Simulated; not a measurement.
**B on Rh(111): change of the work function**

Wanted: Δφ(θ) for B/Rh(111), starting from the fcc site.

Program: an electronic-structure code. Level of theory: plane-wave DFT, PBE, built-in PAW. Results are calculated unless marked as measured.

This is a report of a sequence of runs, with most program output left out.

**1. The starting structure**

The cell holds 4 atoms: 4 Rh. Cell: a = 2.687 Å, b = 2.687 Å, c = 24.582 Å, α = 90.0°, β = 90.0°, γ = 60.0°. Vacuum lies along c.

**2. The clean slab**

The bare slab comes first, as the zero from which every change is counted. The two lowest layers are held at bulk places and the upper ones relax. The dipole correction removes the false field that a one-sided slab makes across the periodic vacuum, so each face gets a flat vacuum level of its own.

Contents of input.yaml:

```yaml
crystal:
  lattice:
    - [2.6870057685, 0.0, 0.0]
    - [1.3435028843, 2.3270152556, 0.0]
    - [0.0, 0.0, 24.5817930688]
  atoms:
    - { symbol: Rh, position: [0.0, 0.0, 0.3661246344] }
    - { symbol: Rh, position: [0.3333333333, 0.3333333333, 0.4553748781] }
    - { symbol: Rh, position: [0.6666666667, 0.6666666667, 0.5446251219] }
    - { symbol: Rh, position: [0.0, 0.0, 0.6338753656] }
kpoints:
  mp_grid: { grid: [12, 12, 1] }
hamiltonian:
  xc: pbe
scf:
  occupations: { method: fermi_dirac, width: 0.1 }
  convergence: { dr2_threshold: 1.0e-08 }
efield:
  axis: 3
  dipole_correction: true
  ramp_position: 0.97
  ramp_width: 0.06
relax:
  f_tol: 0.02
  max_steps: 60
  constraints: [{ sites: [0, 1] }]
output:
  write_potential: true
  write_density: true
  volumetric_format: npy
```

Command:

```bash
dft run input.yaml --threads 4 --pin off --max-ram 16384MiB --backend cpu --events-out ev --progress --plain --runs-dir out
```

Run time: 26 s. Hardware: 4 threads of AMD EPYC 7571, shared host; peak memory 0.55 GiB; 98 s of CPU time.

Step by step:

```tsv
step	energy less that of the first step (eV)	largest force component (eV/Å)
1	0.0000	0.0350
2	-0.0001	0.0224
3	-0.0001	0.0004
```

Forces are held to the 6 operations that the run works with; a distortion that breaks them can't arise in this run.

The relaxed structure:

```xyz
4
Lattice="2.6870 0.0000 0.0000 1.3435 2.3270 0.0000 0.0000 0.0000 24.5818" Properties=species:S:1:pos:R:3
Rh    0.0000    0.0000    9.0000
Rh    1.3435    0.7757   11.1939
Rh    2.6870    1.5513   13.3841
Rh    0.0000    0.0000   15.5738
```

This step gave:

- energy at zero smearing: -25609.9437 eV
- work function, upper face: 5.167 eV
- dipole along the normal: 6.05e-5 e·Å

Running mean over 2.194 Å of the planar mean; the ramp of the sawtooth is left out. Table of electron's electrostatic potential energy less the Fermi level by z:

```tsv
z (Å)	electron's electrostatic potential energy less the Fermi level (eV)
3.5	5.17
4.0	5.17
4.5	5.17
5.0	5.16
5.5	5.15
6.0	5.10
6.5	4.90
7.0	4.16
7.5	0.989
8.0	-5.57
8.5	-11.0
9.0	-12.7
9.5	-13.0
10.0	-13.1
10.5	-13.1
11.0	-13.2
11.5	-13.3
12.0	-13.3
12.5	-13.3
13.0	-13.3
13.5	-13.2
14.0	-13.2
14.5	-13.1
15.0	-13.0
15.5	-12.8
16.0	-11.5
16.5	-6.58
17.0	0.143
17.5	3.93
18.0	4.85
18.5	5.08
19.0	5.14
19.5	5.16
20.0	5.17
20.5	5.17
21.0	5.17
21.5	5.17
```

The relaxation took 3 steps and lowered the energy by 1.3e-4 eV; the largest force on the free atoms ends at 4.0e-4 eV/Å.

The work function of the upper face is 5.17 eV.

**3. The covered slab, k-mesh 4×4×1, coverage 0.111 ML**

System of this step: BRh36 (B/Rh(111)). The cell holds 37 atoms: 36 Rh and 1 B. Cell: a = 8.061 Å, b = 8.061 Å, c = 26.309 Å, α = 90.0°, β = 90.0°, γ = 60.0°. Vacuum lies along c.

The clean slab as it ended is repeated in the plane and the adsorbate is set on one face; the cell's size fixes the coverage, and the k-mesh shrinks with it to keep the sampling density about even. Adsorbate and upper layers relax, since the dipole depends on the height.

Contents of input.yaml:

```yaml
crystal:
  lattice:
    - [8.0610173054, -1.0e-10, 0.0]
    - [4.0305086528, 6.9810457668, 0.0]
    - [0.0, 0.0, 26.3093179413]
  atoms:
    - { symbol: Rh, position: [0.0, 0.0, 0.3420841247] }
    - { symbol: Rh, position: [0.1111111111, 0.1111111111, 0.4254740107] }
    - { symbol: Rh, position: [0.2222222222, 0.2222222222, 0.508720449] }
    - { symbol: Rh, position: [0.0, 0.0, 0.5919503694] }
    - { symbol: Rh, position: [0.0, 0.3333333333, 0.3420841247] }
    - { symbol: Rh, position: [0.1111111111, 0.4444444444, 0.4254740107] }
    - { symbol: Rh, position: [0.2222222222, 0.5555555556, 0.508720449] }
    - { symbol: Rh, position: [0.0, 0.3333333333, 0.5919503694] }
    - { symbol: Rh, position: [0.0, 0.6666666667, 0.3420841247] }
    - { symbol: Rh, position: [0.1111111111, 0.7777777778, 0.4254740107] }
    - { symbol: Rh, position: [0.2222222222, 0.8888888889, 0.508720449] }
    - { symbol: Rh, position: [0.0, 0.6666666667, 0.5919503694] }
    - { symbol: Rh, position: [0.3333333333, 0.0, 0.3420841247] }
    - { symbol: Rh, position: [0.4444444444, 0.1111111111, 0.4254740107] }
    - { symbol: Rh, position: [0.5555555556, 0.2222222222, 0.508720449] }
    - { symbol: Rh, position: [0.3333333333, 0.0, 0.5919503694] }
    - { symbol: Rh, position: [0.3333333333, 0.3333333333, 0.3420841247] }
    - { symbol: Rh, position: [0.4444444444, 0.4444444444, 0.4254740107] }
    - { symbol: Rh, position: [0.5555555556, 0.5555555556, 0.508720449] }
    - { symbol: Rh, position: [0.3333333333, 0.3333333333, 0.5919503694] }
    - { symbol: Rh, position: [0.3333333333, 0.6666666667, 0.3420841247] }
    - { symbol: Rh, position: [0.4444444444, 0.7777777778, 0.4254740107] }
    - { symbol: Rh, position: [0.5555555556, 0.8888888889, 0.508720449] }
    - { symbol: Rh, position: [0.3333333333, 0.6666666667, 0.5919503694] }
    - { symbol: Rh, position: [0.6666666667, 0.0, 0.3420841247] }
    - { symbol: Rh, position: [0.7777777778, 0.1111111111, 0.4254740107] }
    - { symbol: Rh, position: [0.8888888889, 0.2222222222, 0.508720449] }
    - { symbol: Rh, position: [0.6666666667, 0.0, 0.5919503694] }
    - { symbol: Rh, position: [0.6666666667, 0.3333333333, 0.3420841247] }
    - { symbol: Rh, position: [0.7777777778, 0.4444444444, 0.4254740107] }
    - { symbol: Rh, position: [0.8888888889, 0.5555555556, 0.508720449] }
    - { symbol: Rh, position: [0.6666666667, 0.3333333333, 0.5919503694] }
    - { symbol: Rh, position: [0.6666666667, 0.6666666667, 0.3420841247] }
    - { symbol: Rh, position: [0.7777777778, 0.7777777778, 0.4254740107] }
    - { symbol: Rh, position: [0.8888888889, 0.8888888889, 0.508720449] }
    - { symbol: Rh, position: [0.6666666667, 0.6666666667, 0.5919503694] }
    - { symbol: B, position: [0.1111111111, 0.1111111111, 0.6579158753] }
kpoints:
  mp_grid: { grid: [4, 4, 1] }
hamiltonian:
  xc: pbe
scf:
  occupations: { method: fermi_dirac, width: 0.1 }
  convergence: { dr2_threshold: 1.0e-08 }
efield:
  axis: 3
  dipole_correction: true
  ramp_position: 0.97
  ramp_width: 0.06
relax:
  f_tol: 0.02
  max_steps: 60
  constraints:
    - { sites: [0, 1, 4, 5, 8, 9, 12, 13, 16, 17, 20, 21, 24, 25, 28, 29, 32, 33] }
output:
  write_potential: true
  write_density: true
  volumetric_format: npy
```

The job ended after 24 min (4 threads; peak memory 9.3 GiB; 70 min of CPU time).

The steps of the relaxation:

```tsv
step	energy less that of the first step (eV)	largest force component (eV/Å)
1	0.0000	3.6485
2	-0.9441	2.6416
3	-1.3336	0.6045
4	-1.3891	0.1479
5	-1.3912	0.0190
```

The run keeps the 6 symmetry operations that it works with, so distortions that break them were not tested.

The atoms that moved most (Å):

```tsv
atom	dx	dy	dz	length
B37	0.000	0.000	-0.493	0.493
Rh8	0.000	0.065	0.110	0.128
Rh16	0.057	-0.033	0.110	0.128
Rh4	-0.057	-0.033	0.110	0.128
Rh24	0.000	-0.025	0.005	0.026
Rh20	0.022	0.013	0.005	0.026
Rh32	-0.022	0.013	0.005	0.026
Rh27	0.007	-0.004	0.012	0.015
```

The relaxed structure:

```xyz
37
Lattice="8.0610 0.0000 0.0000 4.0305 6.9810 0.0000 0.0000 0.0000 26.3093" Properties=species:S:1:pos:R:3
Rh    0.0000    0.0000    9.0000
Rh    1.3435    0.7757   11.1939
Rh    2.6800    1.5473   13.3964
Rh   -0.0567   -0.0327   15.6837
Rh    1.3435    2.3270    9.0000
Rh    2.6870    3.1027   11.1939
Rh    4.0286    3.8795   13.3849
Rh    1.3435    2.3925   15.6837
Rh    2.6870    4.6540    9.0000
Rh    4.0305    5.4297   11.1939
Rh    5.3740    6.2135   13.3964
Rh    2.6914    4.6515   15.5660
Rh    2.6870    0.0000    9.0000
Rh    4.0305    0.7757   11.1939
Rh    5.3740    1.5491   13.3849
Rh    2.7437   -0.0327   15.6837
Rh    4.0305    2.3270    9.0000
Rh    5.3740    3.1027   11.1939
Rh    6.7194    3.8795   13.3849
Rh    4.0525    2.3397   15.5791
Rh    5.3740    4.6540    9.0000
Rh    6.7175    5.4297   11.1939
Rh    8.0633    6.2041   13.3736
Rh    5.3740    4.6287   15.5791
Rh    5.3740    0.0000    9.0000
Rh    6.7175    0.7757   11.1939
Rh    8.0680    1.5473   13.3964
Rh    5.3740    0.0051   15.5660
Rh    6.7175    2.3270    9.0000
Rh    8.0610    3.1027   11.1939
Rh    9.4045    3.8810   13.3736
Rh    6.6955    2.3397   15.5791
Rh    8.0610    4.6540    9.0000
Rh    9.4045    5.4297   11.1939
Rh   10.7457    6.2041   13.3736
Rh    8.0566    4.6515   15.5660
B     1.3435    0.7757   16.8166
```

Numbers from this step:

- energy at zero smearing: -230645.3256 eV
- work function, upper face: 5.288 eV
- work function, lower face: 5.164 eV
- dipole along the normal: -0.03868 e·Å
- step between the vacuum levels: 0.1244 eV

Running mean over 2.194 Å of the planar mean; the ramp of the sawtooth is left out. Electron's electrostatic potential energy less the Fermi level against z:

z (Å), electron's electrostatic potential energy less the Fermi level (eV) and a bar from the least value:
```
      3.5        5.2 ##############################
      4.0        5.2 ##############################
      4.5        5.2 ##############################
      5.0        5.2 ##############################
      5.5        5.1 ##############################
      6.0        5.1 ##############################
      6.5        4.9 #############################
      7.0        4.2 ############################
      7.5        1.0 #######################
      8.0       -5.6 ############
      8.5      -11.0 ####
      9.0      -12.7 #
      9.5      -13.0 #
     10.0      -13.1 
     10.5      -13.1 
     11.0      -13.2 
     11.5      -13.3 
     12.0      -13.3 
     12.5      -13.3 
     13.0      -13.2 
     13.5      -13.2 
     14.0      -12.9 #
     14.5      -12.7 #
     15.0      -12.8 #
     15.5      -12.9 #
     16.0      -12.1 ##
     16.5       -7.6 #########
     17.0       -0.9 ####################
     17.5        3.3 ###########################
     18.0        4.6 #############################
     18.5        5.1 ##############################
     19.0        5.2 ##############################
     19.5        5.3 ##############################
     20.0        5.3 ##############################
     20.5        5.3 ##############################
     21.0        5.3 ##############################
     21.5        5.3 ##############################
     22.0        5.3 ##############################
     22.5        5.3 ##############################
     23.0        5.3 ##############################
```

The relaxation took 5 steps and lowered the energy by 1.4 eV; the largest force on the free atoms ends at 0.019 eV/Å.

The covered face has 5.29 eV, +0.12 eV against the clean one; the bare back face has moved by -0.01 eV, a measure of how thin the slab is.

**4. The covered slab, k-mesh 6×6×1, coverage 0.25 ML**

System of this step: BRh16 (B/Rh(111)). The cell holds 17 atoms: 16 Rh and 1 B. Its edges and angles: a = 5.374 Å, b = 5.374 Å, c = 26.309 Å, α = 90.0°, β = 90.0°, γ = 60.0°. Vacuum lies along c.

Another coverage, to see how the dipoles act on each other as their distance changes.

Contents of input.yaml:

```yaml
crystal:
  lattice:
    - [5.374011537, -1.0e-10, 0.0]
    - [2.6870057685, 4.6540305112, 0.0]
    - [0.0, 0.0, 26.3093179413]
  atoms:
    - { symbol: Rh, position: [0.0, 0.0, 0.3420841247] }
    - { symbol: Rh, position: [0.1666666667, 0.1666666667, 0.4254740107] }
    - { symbol: Rh, position: [0.3333333333, 0.3333333333, 0.508720449] }
    - { symbol: Rh, position: [0.0, 0.0, 0.5919503694] }
    - { symbol: Rh, position: [0.0, 0.5, 0.3420841247] }
    - { symbol: Rh, position: [0.1666666667, 0.6666666667, 0.4254740107] }
    - { symbol: Rh, position: [0.3333333333, 0.8333333333, 0.508720449] }
    - { symbol: Rh, position: [0.0, 0.5, 0.5919503694] }
    - { symbol: Rh, position: [0.5, 0.0, 0.3420841247] }
    - { symbol: Rh, position: [0.6666666667, 0.1666666667, 0.4254740107] }
    - { symbol: Rh, position: [0.8333333333, 0.3333333333, 0.508720449] }
    - { symbol: Rh, position: [0.5, 0.0, 0.5919503694] }
    - { symbol: Rh, position: [0.5, 0.5, 0.3420841247] }
    - { symbol: Rh, position: [0.6666666667, 0.6666666667, 0.4254740107] }
    - { symbol: Rh, position: [0.8333333333, 0.8333333333, 0.508720449] }
    - { symbol: Rh, position: [0.5, 0.5, 0.5919503694] }
    - { symbol: B, position: [0.1666666667, 0.1666666667, 0.6579158753] }
kpoints:
  mp_grid: { grid: [6, 6, 1] }
hamiltonian:
  xc: pbe
scf:
  occupations: { method: fermi_dirac, width: 0.1 }
  convergence: { dr2_threshold: 1.0e-08 }
efield:
  axis: 3
  dipole_correction: true
  ramp_position: 0.97
  ramp_width: 0.06
relax:
  f_tol: 0.02
  max_steps: 60
  constraints: [{ sites: [0, 1, 4, 5, 8, 9, 12, 13] }]
output:
  dos: { projected: true, e_range: [-8, 4] }
  write_potential: true
  write_density: true
  volumetric_format: npy
  elf: true
```

Wall time 5.9 min (4 threads); peak memory 2.7 GiB.

Step by step:

```tsv
step	energy less that of the first step (eV)	largest force component (eV/Å)
1	0.0000	3.5636
2	-0.8608	2.5265
3	-1.2165	0.5751
4	-1.2549	0.0764
5	-1.2558	0.0373
6	-1.2561	0.0026
```

Forces are held to the 6 operations that the run works with; a distortion that breaks them can't arise in this run.

The atoms that moved most (Å):

```tsv
atom	dx	dy	dz	length
B17	0.000	0.000	-0.472	0.472
Rh8	0.000	0.046	0.092	0.102
Rh4	-0.040	-0.023	0.092	0.102
Rh12	0.040	-0.023	0.092	0.102
Rh15	0.000	0.000	-0.027	0.027
Rh3	0.003	0.002	0.012	0.013
Rh7	0.000	-0.003	0.012	0.013
Rh11	-0.003	0.002	0.012	0.013
```

The relaxed structure:

```
Rh B
1.0
     5.37401    0.00000    0.00000
     2.68701    4.65403    0.00000
     0.00000    0.00000   26.30932
Rh B
16 1
Direct
  0.00000 0.00000 0.34208
  0.16667 0.16667 0.42547
  0.33371 0.33371 0.50918
  0.99505 0.99505 0.59543
  0.00000 0.50000 0.34208
  0.16667 0.66667 0.42547
  0.33371 0.83258 0.50918
  0.99505 0.50989 0.59543
  0.50000 0.00000 0.34208
  0.66667 0.16667 0.42547
  0.83258 0.33371 0.50918
  0.50989 0.99505 0.59543
  0.50000 0.50000 0.34208
  0.66667 0.66667 0.42547
  0.83333 0.83333 0.50770
  0.50000 0.50000 0.59200
  0.16667 0.16667 0.63996
```

This step gave:

| Property | Result |
| --- | --- |
| energy at zero smearing | -102595.4440 eV |
| work function, upper face | 5.421 eV |
| work function, lower face | 5.149 eV |
| dipole along the normal | -0.03754 e·Å |
| step between the vacuum levels | 0.2716 eV |

The density of states has structure finer than the step of the table below, so its rows give means over 0.25 eV, whole bins alone (the curve runs from -8 to 1.98 eV). Peaks (eV: height): -4.210: 49.5, -3.790: 43.6, -2.950: 55.0, -2.830: 48.1, -2.710: 55.4, -2.320: 61.8, 0.210: 48.5.

Table of density of states by energy, zero at the Fermi level; means over each step:

```tsv
energy (eV)	density of states (states/eV a cell)
-7.75	2.17
-7.50	3.30
-7.25	0.376
-7.00	0.973
-6.75	1.05
-6.50	1.15
-6.25	1.37
-6.00	4.06
-5.75	8.56
-5.50	19.9
-5.25	25.1
-5.00	27.7
-4.75	23.9
-4.50	21.7
-4.25	26.1
-4.00	19.6
-3.75	24.6
-3.50	18.1
-3.25	24.5
-3.00	32.0
-2.75	36.6
-2.50	30.6
-2.25	29.3
-2.00	21.7
-1.75	20.8
-1.50	25.0
-1.25	19.2
-1.00	26.8
-0.75	26.6
-0.50	27.5
-0.25	19.9
0.00	27.4
0.25	33.1
0.50	27.9
0.75	14.8
1.00	7.63
1.25	2.76
1.50	9.46
1.75	5.82
```

Projected DOS per atom over height of the atomic layer and energy from the Fermi level. Layers: Rh4 Rh4 Rh4 Rh4 B from below.

Values in states/eV, 22 rows by 5 columns, each cell a mean:
```
0.35 0.32 0.27 0.32 0.76
0.21 0.20 0.25 0.26 0.42
0.78 0.64 0.68 0.63 0.43
1.83 2.14 1.97 1.29 0.40
1.77 1.41 1.42 1.54 0.40
1.86 1.39 1.32 1.83 0.37
2.11 1.19 1.54 1.69 0.49
1.61 1.22 1.39 1.47 0.32
1.89 1.01 1.00 1.65 0.43
2.40 1.57 1.59 1.73 0.37
1.95 2.02 2.01 2.00 0.43
1.32 1.62 1.58 1.61 0.77
1.04 1.22 1.36 1.33 0.48
1.27 1.03 1.18 1.48 0.39
1.35 1.48 1.33 1.38 0.37
1.18 2.38 2.11 1.21 0.32
0.52 1.85 1.67 0.49 0.12
0.11 0.47 0.44 0.12 0.04
0.03 0.14 0.10 0.02 0.02
0.03 0.12 0.08 0.02 0.03
0.01 0.03 0.03 0.22 0.76
0.00 0.00 0.02 0.30 0.85
```
Columns: height of the atomic layer (Å) from 9 to 16.8 (not evenly spaced); rows upwards: energy from the Fermi level (eV) from -7.96 to 1.95.

ELF in the ca plane at fractional y = 0.167, with atoms of Rh and B within 0.2 Å of it. It is the smooth field of the valence electrons, not physical close to the nuclei.

Ten even steps from '0' (0.00) to '9' (0.77), each cell a mean:
```
34553223333334543333443467653100000000000000
34543322333334543333453333321000000000000000
33332335653333332222333221100000000000000000
33333258996333322222333221000000000000000000
33333269997233332223333321000000000000000000
33333348985333322222333221000000000000000000
33433334553333332223343222100000000000000000
34543223333334543333553334321000000000000000
34543223333334543333443578753100000000000000
33332335653333332222335899985210000000000000
33333258996333322222357547996310000000000000
33333269997233332222366104997410000000000000
33323248985333322222347657996310000000000000
33433334553333332222335799975210000000000000
```
Columns run along c (16.0 Å, from fractional 0.31 to 0.92 of the cell), rows up along a (5.4 Å). Atoms in or near the plane, at fractional coordinates: Rh at (0.43, 0.17), Rh at (0.43, 0.67), B at (0.64, 0.17).

Electrostatic potential energy in the ca plane at fractional y = 0.167, with atoms of Rh and B within 0.2 Å of it. With pseudopotentials it is smooth inside the atoms' cores, unlike the true potential.

Ten even steps from '0' (-54 eV) to '9' (9 eV), each cell a mean:
```
85458998889986457887557899999999999999999999
86458998889986457887557999999999999999999999
98778974247888778998778999999999999999999999
99899840003899889999889999999999999999999999
99999830002799999999999999999999999999999999
98889850004898889999889999999999999999999999
87678985457887678998668999999999999999999999
85458998889986457887447999999999999999999999
86458998889986457887557899999999999999999999
98778974347888778998778778999999999999999999
99899840003899889999986215899999999999999999
99999830001799999999985003899999999999999999
99889850004899889999887325899999999999999999
87678985457987778998778888999999999999999999
```
Columns run along c (16.0 Å, from fractional 0.31 to 0.92 of the cell; values clipped at the 3rd and 97th percentile), rows up along a (5.4 Å). Atoms in or near the plane, at fractional coordinates: Rh at (0.43, 0.17), Rh at (0.43, 0.67), B at (0.64, 0.17).

Valence density in the ca plane at fractional y = 0.167, with atoms of Rh and B within 0.2 Å of it. It is the smooth field of the valence electrons, not physical close to the nuclei.

Ten steps, logarithmic in the rise over the least value, from '0' (0 e/Å³) to '9' (13 e/Å³), each cell a mean:
```
35653222322234553234554321000000000000000000
34553223332234553224553210000000000000000000
23432235664223442223433110000000000000000000
12222358986322222122222100000000000000000000
12222369997322221112222100000000000000000000
22322358886322222122332100000000000000000000
24443235653223443223443210000000000000000000
35553222332234553234554210000000000000000000
34553223332234553224554321000000000000000000
23432235664223442222333332100000000000000000
12222358986322222112233333200000000000000000
12222369997322221112233333210000000000000000
22322358886322222112233433200000000000000000
24443235653223443223443332100000000000000000
```
Columns run along c (16.0 Å, from fractional 0.31 to 0.92 of the cell), rows up along a (5.4 Å). Atoms in or near the plane, at fractional coordinates: Rh at (0.43, 0.17), Rh at (0.43, 0.67), B at (0.64, 0.17).

The relaxation took 6 steps and lowered the energy by 1.3 eV; the largest force on the free atoms ends at 0.0026 eV/Å.

By hand: a sheet of dipoles makes a step −p/(ε₀A) in the electron's potential. With e/ε₀ = 180.95 V·Å, p = -0.03754 e·Å and A = 25.01 Å², that is −180.95 × (-0.03754) / 25.01 = +0.272 eV, and the two vacuum levels of the run differ by +0.272 eV.

The covered face has 5.42 eV, +0.25 eV against the clean one; the bare back face has moved by -0.02 eV, a measure of how thin the slab is.

(Continued in part 2 of 2.)

[Logs are printed without paths, hosts, clocks, repeated set-up lines and the standing remarks that a program may print on its own settings, such as how far it seeks lower states.]

[Hosts, paths, dates, database ids (printed as entryN), source tags and the programs' standing remarks are cut or masked in the printed files.]

[Maps of the electrostatic potential energy from the program leave out the sawtooth potential of an applied field or a dipole correction, so their vacuum need not be flat; planar profiles and work functions include it.]
